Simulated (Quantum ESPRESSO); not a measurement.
**Bands by layer and vacuum level of the (110) face of bcc Mo (4-atom slab)**

How far below the vacuum do the levels of the (110) face of bcc Mo (4-atom slab) lie, and where along the normal do they sit?

Main program and level: Quantum ESPRESSO 7.5; DFT, PBEsol, plane waves, ultrasoft GBRV pseudopotentials, scalar-relativistic.

## (1) The starting structure

The cell holds 4 atoms: 4 Mo. Its edges and angles: a = 3.147 Å, b = 2.725 Å, c = 20.676 Å, α = 90.0°, β = 90.0°, γ = 54.7°. It derives from Mo. How the cell was made: stoichiometric; both faces alike; layers: 4. Regions: L1, 1 atom (1 Mo); L2, 1 atom (1 Mo); L3, 1 atom (1 Mo); rest, 1 atom (1 Mo). Vacuum lies along c.

## (2) Relaxation

The cut or typed positions aren't at rest, and spectra shift with geometry, so the relaxation comes first. 2 atoms are held to stand for the bulk.

relax.in

```
&control
  calculation = 'relax'
  prefix = 'pes'
  outdir = './tmp'
  pseudo_dir = './pp'
  tprnfor = .true.
  nstep = 45
  forc_conv_thr = 0.00117
/
&system
  ibrav = 0
  nat = 4
  ntyp = 1
  ecutwfc = 40.0
  ecutrho = 200.0
  occupations = 'smearing'
  nbnd = 36
  smearing = 'fd'
  degauss = 0.00367
/
&electrons
  conv_thr = 2.4e-08
  mixing_beta = 0.3
  electron_maxstep = 120
  mixing_mode = 'local-TF'
/
&ions
/
ATOMIC_SPECIES
Mo 95.9500 mo_pbesol_v1.uspp.F.UPF
CELL_PARAMETERS angstrom
 3.147000000 0.000000000 0.000000000
 1.573500000 2.225265040 0.000000000
 0.000000000 0.000000000 20.675795121
ATOMIC_POSITIONS crystal
Mo 0.000000000 0.000000000 0.661439864
Mo 0.500000000 0.000000000 0.553813288 0 0 0
Mo 0.000000000 0.000000000 0.446186712 0 0 0
Mo 0.500000000 0.000000000 0.338560136
K_POINTS automatic
14 14 1 0 0 0
```

Run with:

```console
OMP_NUM_THREADS=1 mpirun -n 4 pw.x -nk 4 -in relax.in > relax.out
```

The program printed:

```text
Program PWSCF v.7.5 starts

     This program is part of the open-source Quantum ESPRESSO suite
     for quantum simulation of materials; please cite
         "P. Giannozzi et al., J. Phys.:Condens. Matter 21 395502 (2009);
         "P. Giannozzi et al., J. Phys.:Condens. Matter 29 465901 (2017);
         "P. Giannozzi et al., J. Chem. Phys. 152 154105 (2020);
          URL
     in publications or presentations arising from this work. More details at

     Parallel version (MPI & OpenMP), running on       4 processor cores
     Number of MPI processes:                 4
     Threads/MPI process:                     1

     MPI processes distributed on     1 nodes
     122035 MiB available memory on the printing compute node when the environment starts

     Current dimensions of program PWSCF are:
     Max number of different atomic species (ntypx) = 10
     Max number of k-points (npk) =  40000
     Max angular momentum in pseudopotentials (lmaxx) =  4
     Message from routine setup:
     using ibrav=0 with symmetry is DISCOURAGED, use correct ibrav instead

     K-points division:     npool     =       4
     Subspace diagonalization in iterative solution of the eigenvalue problem:
     a serial algorithm will be used

     G-vector sticks info
     --------------------
     sticks:   dense  smooth     PW     G-vecs:    dense   smooth      PW
     Sum         399     315    117                46745    33363    6865

     Using Slab Decomposition

     bravais-lattice index     =            0
     lattice parameter (alat)  =       5.9470  a.u.
     unit-cell volume          =     977.0962 (a.u.)^3
     number of atoms/cell      =            4
     number of atomic types    =            1
     number of electrons       =        56.00
     number of Kohn-Sham states=           36
     kinetic-energy cutoff     =      40.0000  Ry
     charge density cutoff     =     200.0000  Ry
     scf convergence threshold =      2.4E-08
     mixing beta               =       0.3000
     number of iterations used =            8  local-TF  mixing
     energy convergence thresh.=      1.0E-04
     force convergence thresh. =      1.2E-03
     Exchange-correlation= SLA  PW   PSX  PSC
                           (   1   4  10   8   0   0   0)
     nstep                     =           45

     celldm(1)=   5.946968  celldm(2)=   0.000000  celldm(3)=   0.000000
     celldm(4)=   0.000000  celldm(5)=   0.000000  celldm(6)=   0.000000

     crystal axes: (cart. coord. in units of alat)
               a(1) = (   1.000000   0.000000   0.000000 )
               a(2) = (   0.500000   0.707107   0.000000 )
               a(3) = (   0.000000   0.000000   6.570002 )

     reciprocal axes: (cart. coord. in units 2 pi/alat)
               b(1) = (  1.000000 -0.707107  0.000000 )
               b(2) = (  0.000000  1.414214  0.000000 )
               b(3) = (  0.000000  0.000000  0.152207 )

     PseudoPot. # 1 for Mo read from file:
     ./pp/mo_pbesol_v1.uspp.F.UPF
     Pseudo is Ultrasoft + core correction, Zval = 14.0
     Generated by new atomic code, or converted to UPF format
     Using radial grid of  889 points,  6 beta functions with:
                l(1) =   0
                l(2) =   0
                l(3) =   1
                l(4) =   1
                l(5) =   2
                l(6) =   2
     Q(r) pseudized with  6 coefficients,  rinner =    1.000   1.000   1.000
                                                       1.000   1.000

     atomic species   valence    mass     pseudopotential
     Mo               14.00    95.95000     Mo( 1.00)

      8 Sym. Ops., with inversion, found ( 4 have fractional translation)

   Cartesian axes

     site n.     atom                  positions (alat units)
         1        Mo     tau(   1) = (   0.0000000   0.0000000   4.3456610  )
         2        Mo     tau(   2) = (   0.5000000   0.0000000   3.6385542  )
         3        Mo     tau(   3) = (   0.0000000   0.0000000   2.9314474  )
         4        Mo     tau(   4) = (   0.5000000   0.0000000   2.2243406  )

     number of k points=    57  Fermi-Dirac smearing, width (Ry)=  0.0037
                       cart. coord. in units 2pi/alat
        k(    1) = (   0.0000000   0.0000000   0.0000000), wk =   0.0102041
        k(    2) = (   0.0000000   0.1010153   0.0000000), wk =   0.0204082
        k(    3) = (   0.0000000   0.2020305   0.0000000), wk =   0.0204082
        k(    4) = (   0.0000000   0.3030458   0.0000000), wk =   0.0204082
        k(    5) = (   0.0000000   0.4040610   0.0000000), wk =   0.0204082
        k(    6) = (   0.0000000   0.5050763   0.0000000), wk =   0.0204082
        k(    7) = (   0.0000000   0.6060915   0.0000000), wk =   0.0204082
        k(    8) = (   0.0000000  -0.7071068   0.0000000), wk =   0.0102041
        k(    9) = (   0.0714286  -0.0505076   0.0000000), wk =   0.0408163
        k(   10) = (   0.0714286   0.1515229   0.0000000), wk =   0.0408163
        k(   11) = (   0.0714286   0.2525381   0.0000000), wk =   0.0408163
        k(   12) = (   0.0714286   0.3535534   0.0000000), wk =   0.0408163
        k(   13) = (   0.0714286   0.4545686   0.0000000), wk =   0.0408163
        k(   14) = (   0.0714286   0.5555839   0.0000000), wk =   0.0408163
        k(   15) = (   0.0714286  -0.7576144   0.0000000), wk =   0.0408163
        k(   16) = (   0.1428571  -0.1010153   0.0000000), wk =   0.0408163
[...]
k(   50) = (   0.4285714  -1.0101525   0.0000000), wk =   0.0408163
        k(   51) = (   0.4285714  -0.9091373   0.0000000), wk =   0.0408163
        k(   52) = (   0.4285714  -0.8081220   0.0000000), wk =   0.0408163
        k(   53) = (   0.4285714  -0.7071068   0.0000000), wk =   0.0204082
        k(   54) = (  -0.5000000   0.3535534   0.0000000), wk =   0.0204082
        k(   55) = (  -0.5000000   0.4545686   0.0000000), wk =   0.0408163
        k(   56) = (  -0.5000000   0.5555839   0.0000000), wk =   0.0408163
        k(   57) = (  -0.5000000   0.6565992   0.0000000), wk =   0.0408163

     Dense  grid:    46745 G-vectors     FFT dimensions: (  30,  24, 180)

     Smooth grid:    33363 G-vectors     FFT dimensions: (  24,  24, 160)

     Estimated max dynamical RAM per process >     105.96 MB

     Estimated total dynamical RAM >     389.61 MB

     Check: negative core charge=   -0.000001

     Initial potential from superposition of free atoms

     starting charge      55.9961, renormalised to      56.0000

     negative rho (up, down):  2.741E-03 0.000E+00
     Starting wfcs are   52 randomized atomic wfcs

[...]
XML data file
     NEW-OLD atomic charge density approx. for the potential

     Check: negative core charge=   -0.000001

[...]
per-process dynamical memory:   120.3 Mb

     Self-consistent Calculation

[...]
negative rho (up, down):  2
[... cut ...]
.5885 -54.5075 -54.2978 -54.2938 -29.1166 -29.1059 -28.8971 -28.6846
[...]
k = 0.3571 0.3536 0.0000 (  4188 PWs)   bands (ev):

[...]
k = 0.3571-0.7576 0.0000 (  4188 PWs)   bands (ev):

[...]
k = 0.4286-0.3030 0.0000 (  4194 PWs)   bands (ev):

[...]
k = 0.4286-0.2020 0.0000 (  4199 PWs)   bands (ev):

[...]
k = 0.4286-0.1010 0.0000 (  4185 PWs)   bands (ev):

[...]
k = 0.4286 0.0000 0.0000 (  4180 PWs)   bands (ev):

[...]
k = 0.4286-1.0102 0.0000 (  4183 PWs)   bands (ev):

[...]
k = 0.4286-0.9091 0.0000 (  4177 PWs)   bands (ev):

[...]
k = 0.4286-0.8081 0.0000 (  4181 PWs)   bands (ev):

[...]
k = 0.4286-0.7071 0.0000 (  4206 PWs)   bands (ev):

[...]
k =-0.5000 0.3536 0.0000 (  4184 PWs)   bands (ev):

[...]
k =-0.5000 0.4546 0.0000 (  4192 PWs)   bands (ev):

[...]
k =-0.5000 0.5556 0.0000 (  4190 PWs)   bands (ev):

[...]
8.6605   8.7245   9.1407   9.2180

          k =-0.5000 0.6566 0.0000 (  4194 PWs)   bands (ev):

[...]
8.4962   8.8218   8.9265   8.9625

     the Fermi energy is     6.5690 ev

!    total energy              =    -557.15527594 Ry
[...]
smearing contrib. (-TS)   =      -0.00234978 Ry
     internal energy E=F+TS    =    -557.15292617 Ry

     The total energy is F=E-TS. E is the sum of the following terms:
     one-electron contribution =   -3580.25172287 Ry
     hartree contribution      =    1794.65946281 Ry
     xc contribution           =     -76.65325984 Ry
     ewald contribution        =    1305.09259372 Ry

     convergence has been achieved in  12 iterations

[...]
Forces acting on atoms (cartesian axes, Ry/au):

     atom    1 type  1   force =     0.00000000    0.00000000   -0.01675920
     atom    2 type  1   force =     0.00000000    0.00000000    0.01079342
     atom    3 type  1   force =     0.00000000    0.00000000   -0.01079342
     atom    4 type  1   force =     0.00000000    0.00000000    0.01675920

     Total force =     0.023701     Total SCF correction =     0.000277
     Energy error            =      2.2E-03 Ry
     Gradient error          =      1.7E-02 Ry/Bohr

     number of scf cycles    =   4
     number of bfgs steps    =   3

     energy             old  =    -557.1530647405 Ry
     energy             new  =    -557.1552759433 Ry

     CASE: energy            _new < energy            _old

     new trust radius        =       0.0807577729 bohr
     new conv_thr            =       0.0000000034 Ry

ATOMIC_POSITIONS (crystal)
Mo               0.0000000000       -0.0000000000        0.6562412521
Mo               0.5000000000        0.0000000000        0.5538132880    0   0   0
Mo               0.0000000000        0.0000000000        0.4461867120    0   0   0
Mo               0.5000000000        0.0000000000        0.3437587479

     XML data file
     NEW-OLD atomic charge density approx. for the potential

[...]
per-process dynamical memory:   120.3 Mb

     Self-consistent Calculation

[...]
total energy              =    -557.15700554 Ry
     estimated scf accuracy    <       0.00000553 Ry

     iteration #  6     ecut=    40.00 Ry     beta= 0.30
     Davidson diagonalization with overlap
     ethr =  9.88E-09,  avg # of iterations =  3.1

     negative rho (up, down):  2.609E-03 0.000E+00

     total cpu time spent up to now is      565.4 secs

     total energy              =    -557.15700643 Ry
     estimated scf accuracy    <       0.00000906 Ry

     iteration #  7     ecut=    40.00 Ry     beta= 0.30
     Davidson diagonalization with overlap
     ethr =  9.88E-09,  avg # of iterations =  1.1

     negative rho (up, down):  2.718E-03 0.000E+00

     total cpu time spent up to now is      573.5 secs

     total energy              =    -557.15700570 Ry
     estimated scf accuracy    <       0.00000431 Ry

     iteration #  8     ecut=    40.00 Ry     beta= 0.30
     Davidson diagonalization with overlap
     ethr =  7.70E-09,  avg # of iterations =  2.1

     negative rho (up, down):  2.881E-03 0.000E+00

     total cpu time spent up to now is      581.8 secs

     total energy              =    -557.15700566 Ry
     estimated scf accuracy    <       0.00000089 Ry

     iteration #  9     ecut=    40.00 Ry     beta= 0.30
     Davidson diagonalization with overlap
     ethr =  1.59E-09,  avg # of iterations =  3.2

     negative rho (up, down):  2.920E-03 0.000E+00

     total cpu time spent up to now is      590.2 secs

     total energy              =    -557.15700562 Ry
     estimated scf accuracy    <       0.00000095 Ry

     iteration # 10     ecut=    40.00 Ry     beta= 0.30
     Davidson diagonalization with overlap
     ethr =  1.59E-09,  avg # of iterations =  1.3

     negative rho (up, down):  2.947E-03 0.000E+00

     total cpu time spent up to now is      598.4 secs

     total energy              =    -557.15700561 Ry
     estimated scf accuracy    <       0.00000010 Ry

     iteration # 11     ecut=    40.00 Ry     beta= 0.30
     Davidson diagonalization with overlap
     ethr =  1.84E-10,  avg # of iterations =  3.3

     negative rho (up, down):  2.946E-03 0.000E+00

     total cpu time spent up to now is      608.9 secs

     total energy              =    -557.15700565 Ry
     estimated scf accuracy    <       0.00000004 Ry

     iteration # 12     ecut=    40.00 Ry     beta= 0.30
     Davidson diagonalization with overlap
     ethr =  7.88E-11,  avg # of iterations =  1.1

     negative rho (up, down):  2.953E-03 0.000E+00

     total cpu time spent up to now is      619.8 secs

     total energy              =    -557.15700565 Ry
     estimated scf accuracy    <       0.00000002 Ry

     iteration # 13     ecut=    40.00 Ry     beta= 0.30
     Davidson diagonalization with overlap
     ethr =  3.46E-11,  avg # of iterations =  2.2

     negative rho (up, down):  2.954E-03 0.000E+00

     total cpu time spent up to now is      628.8 secs

     End of self-consistent calculation

          k = 0.0000 0.0000 0.0000 (  4135 PWs)   bands (ev):

[...]
8.1561   8.1801   8.2869   8.3778

          k = 0.0000 0.1010 0.0000 (  4149 PWs)   bands (ev):

[...]
7.4770   7.9272   7.9880   8.4662

          k = 0.0000 0.2020 0.0000 (  4129 PWs)   bands (ev):

[...]
6.8431   7.2555   7.4896   8.6820

          k = 0.0000 0.3030 0.0000 (  4125 PWs)   bands (ev):

[...]
5.1004   5.2919   5.6336   5.8115   6.0328   6.3656   6.4903   6.5900
     6.8646   7.0086   7.3633   8.6522

          k = 0.0000 0.4041 0.0000 (  4144 PWs)   bands (ev):

   -54.5174 -54.4173 -54.1922 -54.1816 -29.0620 -28.8719 -28.8518 -28.7304
   -28.6038 -28.5265 -28.4531 -28.4431 -28.1886 -28.1595 -28.1135 -27.9619
     1.8292   2.1283   2.6885   2.8402   3.1058   3.6838   4.0531   4.3244
     5.3568   6.0009   6.1148   6.4202   6.5058   6.7332   7.2375   7.3084
     7.5990   7.7002   8.2530   8.6176

          k = 0.0000 0.5051 0.0000 (  4164 PWs)   bands (ev):

   -54.4642 -54.3706 -54.1485 -54.1397 -29.1330 -28.9974 -28.9794 -28.8335
   -28.6602 -28.6487 -28.6314 -28.6250 -28.2533 -28.2047 -28.1814 -27.9643
     1.6865   1.7676   1.9591   2.6570   2.7570   3.0455   3.7052   4.4349
     5.1288   6.3932   7.1121   7.1946
```

Elapsed: 13 min, on 4 MPI ranks of Intel Xeon at 2.50GHz (Skylake/Cascade Lake), shared host.

Relaxation path:

| step | energy less that of the first step (eV) | largest force (eV/Å) |
| --- | --- | --- |
| 1 | 0.0000 | 0.8389 |
| 2 | -0.0272 | 0.7383 |
| 3 | -0.0531 | 0.6220 |
| 4 | -0.0832 | 0.4309 |
| 5 | -0.1067 | 0.1179 |
| 6 | -0.1086 | 0.0548 |
| 7 | -0.1086 | 0.0548 |

The atoms that moved most (Å):

| atom | dx | dy | dz | length |
| --- | --- | --- | --- | --- |
| Mo1 | 0.000 | 0.000 | -0.124 | 0.124 |
| Mo4 | 0.000 | 0.000 | 0.124 | 0.124 |

This step gave:

* free energy: -7580.5091 eV
* Fermi energy: 6.609 eV

The relaxation ends 27 meV an atom lower, with a reported largest force of 0.055 eV/Å.

(Part 1 of 5 ends here.)

[Logs are printed without paths, hosts, clocks, repeated set-up lines and the standing remarks that a program may print on its own settings, such as how far it seeks lower states.]

[Hosts, paths, dates, database ids (printed as entryN), source tags and the programs' standing remarks are cut or masked in the printed files.]

[Maps of the electrostatic potential energy from the unnamed code leave out the sawtooth potential of an applied field or a dipole correction, so their vacuum need not be flat; work functions include it.]
